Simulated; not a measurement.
# t₂g levels and the ratio U/W of cubic BaReO₃ from three hopping integrals

## What I want to check

I have a constrained-RPA calculation for BaReO₃ in the ideal cubic perovskite structure, without spin polarisation. The cell is a model; I do not assume that the compound exists in this form. Before I use its hoppings and its U in a many-body model, I want to know whether three hoppings reproduce the t₂g levels at Γ, X, M and R, and how the repulsion compares with the bandwidth.

The hoppings were projected from the same bands that I shall compare with. The check therefore tests my truncation, not LDA.

## From the Bloch sum to the band

I put one orthonormal xy orbital on each Re site and form

$$|\mathbf k\rangle=\frac{1}{\sqrt N}\sum_{\mathbf R}e^{i\mathbf k\cdot\mathbf R}|\mathbf R\rangle .$$

Translation symmetry reduces the expectation value of the Hamiltonian to a single sum,

$$\varepsilon(\mathbf k)=\varepsilon_0+\sum_{\mathbf R\neq 0}t(\mathbf R)\,e^{i\mathbf k\cdot\mathbf R},\qquad t(\mathbf R)=\langle \mathbf 0|H|\mathbf R\rangle .$$

I keep three kinds of neighbour. The four sites at ±a along x and y give

$$t_1\left(e^{ik_xa}+e^{-ik_xa}+e^{ik_ya}+e^{-ik_ya}\right)=2t_1(\cos k_xa+\cos k_ya).$$

The two sites along z give $2t_z\cos k_za$. The four in-plane diagonals give

$$t_2\left(e^{ik_xa}+e^{-ik_xa}\right)\left(e^{ik_ya}+e^{-ik_ya}\right)=4t_2\cos k_xa\cos k_ya .$$

Together,

$$\varepsilon_{xy}=\varepsilon_0+2t_1(\cos k_xa+\cos k_ya)+2t_z\cos k_za+4t_2\cos k_xa\cos k_ya ,$$

and yz and zx follow by permutation.

The sign of $t_1$ can be foreseen. The orbital reaches its neighbour through an oxygen p orbital, which sees lobes of opposite sign on its two sides. With the p level an energy Δ below the d level, second-order perturbation theory gives $t_1\approx -t_{pd\pi}^2/\Delta$, which is negative.

Mixing between different t₂g orbitals needs no approximation at the four points. Under $x\to-x$, xy changes sign and yz does not; the same holds with the roles exchanged under $z\to-z$. Their matrix element is therefore odd in both $k_x$ and $k_z$, goes as $\sin k_xa\,\sin k_za$ to lowest order, and vanishes wherever each component is 0 or π/a.

## The numbers I keep and those I drop

| quantity | symbol | value | unit | origin |
| --- | --- | --- | --- | --- |
| on-site level, from the Fermi level | $\varepsilon_0$ | −0.2073 | eV | computed [1] |
| hopping of an xy orbital to the next site along x or y (ddπ) | $t_1$ | −0.4578 | eV | computed [1] |
| hopping of an xy orbital to the next site along z (ddδ) | $t_z$ | −0.0577 | eV | computed [1] |
| hopping of an xy orbital along the diagonal of its own plane | $t_2$ | −0.1161 | eV | computed [1] |
| constrained-RPA U of the t₂g shell | $U$ | 2.73 | eV | computed [1] |

[1] Computed: unnamed code, constrained RPA on LDA, plane waves, PAW.

Energies count from the Fermi level. The next table gives the four largest of the hoppings between xy orbitals that I leave out; the run lists a few weaker ones as well.

hoppings of an xy orbital to its own kind that the model leaves out, as far as the run's list of twelve distinct elements holds them (steps in lattice constants: two in the plane, one along z) (computed: unnamed code, constrained RPA on LDA, plane waves, PAW):

| step | t (eV) |
| --- | --- |
| (2, 0, 0) | 0.0163 |
| (2, 1, 0) | −0.0148 |
| (1, 0, 1) | 0.0107 |
| (2, 2, 0) | −0.00860 |

I drop them because each is small beside $t_2$. Their numbers of neighbours may still make them matter, so I shall return to them.

## Levels at the four points

At Γ every cosine is +1, and all three orbitals are equivalent:

$$E_\Gamma=\varepsilon_0+4t_1+2t_z+4t_2$$
$$=-0.2073-4(0.4578)-2(0.0577)-4(0.1161)=-2.618\ \text{eV}.$$

At X = (π,0,0)/a only $\cos k_xa$ changes sign. For yz, x is the direction normal to its plane, so only the weak term flips:

$$E_X^{yz}=\varepsilon_0+4t_1-2t_z+4t_2$$
$$=-0.2073-4(0.4578)+2(0.0577)-4(0.1161)=-2.388\ \text{eV}.$$

This band rises by only about 0.23 eV from Γ to X: the small ddδ hopping makes it nearly two-dimensional. For xy and zx the two $t_1$ terms cancel:

$$E_X^{xy}=\varepsilon_0+2t_z-4t_2=-0.2073-2(0.0577)+4(0.1161)=0.1417\ \text{eV}.$$

At M = (π,π,0)/a the xy orbital has both in-plane cosines at −1:

$$E_M^{xy}=\varepsilon_0-4t_1+2t_z+4t_2$$
$$=-0.2073+4(0.4578)-2(0.0577)-4(0.1161)=1.044\ \text{eV}.$$

The other two orbitals at M share the level $\varepsilon_0-2t_z-4t_2$, which is $-4t_z$, or about 0.2 eV, above the twofold level at X.

At R all cosines are −1:

$$E_R=\varepsilon_0-4t_1-2t_z+4t_2$$
$$=-0.2073+4(0.4578)+2(0.0577)-4(0.1161)=1.275\ \text{eV}.$$

## Width and U/W

Each orbital's energy is linear in each cosine separately, so its extremes lie where all cosines are ±1. Γ is lowest because every hopping term is negative there; R is highest because $|t_1|>2|t_2|$ and $t_z<0$. Mixing between orbitals elsewhere in the zone could only widen this range. The diagonal hopping has the same effect at both ends and cancels:

$$W=E_R-E_\Gamma=-8t_1-4t_z=1.275-(-2.618)=3.893\ \text{eV},$$

$$\frac{U}{W}=\frac{2.73}{3.893}=0.701 .$$

## Against the Kohn–Sham levels

| quantity | model | reference value | unit | model less reference |
| --- | --- | --- | --- | --- |
| Γ, against the Kohn-Sham level solved directly | −2.618 | −2.748 (a) | eV | +0.13 |
| X, single level | −2.388 | −2.576 (a) | eV | +0.19 |
| X, twofold level | 0.1417 | 0.2771 (a) | eV | −0.135 |
| M, single level | 1.044 | 1.128 (a) | eV | −0.084 |
| R | 1.275 | 1.534 (a) | eV | −0.259 |
| width R − Γ | 3.893 | 4.282 (a) | eV | −0.39 (−9.1 %) |

(a) Full calculation, as in [1].

The order of the levels is right, but the width is 9.1 % too small. The dropped hoppings can be put back in round numbers. At all four points, steps (2,0,0) and (2,2,0) together add 4(0.016 − 0.009) ≈ 0.03 eV. Step (2,1,0) has eight equivalent neighbours and contributes 8 × 0.015 ≈ 0.12 eV, downwards at Γ and for the single level at X, upwards at M (xy) and R. Step (1,0,1), also with eight, contributes about 0.09 eV, upwards at Γ and R, downwards for the single levels at X and M. Both vanish for the twofold level at X.

The sums are about +0.24 eV at R, −0.18 eV for the single level at X and +0.06 eV for the single level at M. These account for most of the three misses. At Γ the listed terms cancel, and at the twofold X level they give only 0.03 eV, so most of those two misses remains. In the width, (2,1,0) restores about 0.24 eV of the missing 0.39 eV.

The full calculation shows where the rest comes from. Two still smaller hoppings that the table above does not show, along the body diagonal (1,1,1) and by the step (2,0,1), together raise the twofold level at X by about 0.1 eV, which closes that gap. At Γ these two nearly cancel, and about 0.1 eV is left to the sum of still weaker hoppings. The projection itself is not to blame: with all its hoppings it reproduces the bands to within a few meV.

## What the ratio says

With the directly solved width, 2.73/4.282 gives a U/W of about 0.64. On either width the repulsion is smaller than the bandwidth but comparable with it, for this choice of orbitals and energy window.

That does not settle whether the material would be a metal. Re⁴⁺ has three electrons in three t₂g orbitals, and at this half filling Hund's coupling raises the cost of moving charge, while orbital degeneracy helps the electrons to move. The non-magnetic constraint also excludes any magnetic gap. Finally, my model has no spin–orbit coupling, which would split the threefold levels at Γ and R.

## Rule of thumb

For t₂g bands of an undistorted cubic perovskite, take $W\approx 8|t_1|+4|t_z|$ when both hoppings are negative and $|t_1|>2|t_2|$. Here that is good to about a tenth. Before dropping a longer hopping, multiply it by its number of equivalent neighbours to see how far it can shift a level. In the width this product counts twice if the contribution is opposite at Γ and R, and drops out if it is the same at both. One compound does not fix the error for others, and the rule does not cover tilted octahedra or strong spin–orbit splitting.

Wall times in the study that this comes from, which may hold more runs than are used here (LDA, BaReO3, 5 atoms, cutoff 420 eV), on shared hosts:

| run | k-mesh | screening k-mesh | hardware | wall time |
| --- | --- | --- | --- | --- |
| cell relaxation | 6×6×6 | – | 4 threads of Arm Neoverse V2 | 5 s |
| SCF and constrained RPA | 8×8×8 | 4×4×4 | 4 threads of Arm Neoverse V1 | 29 s |
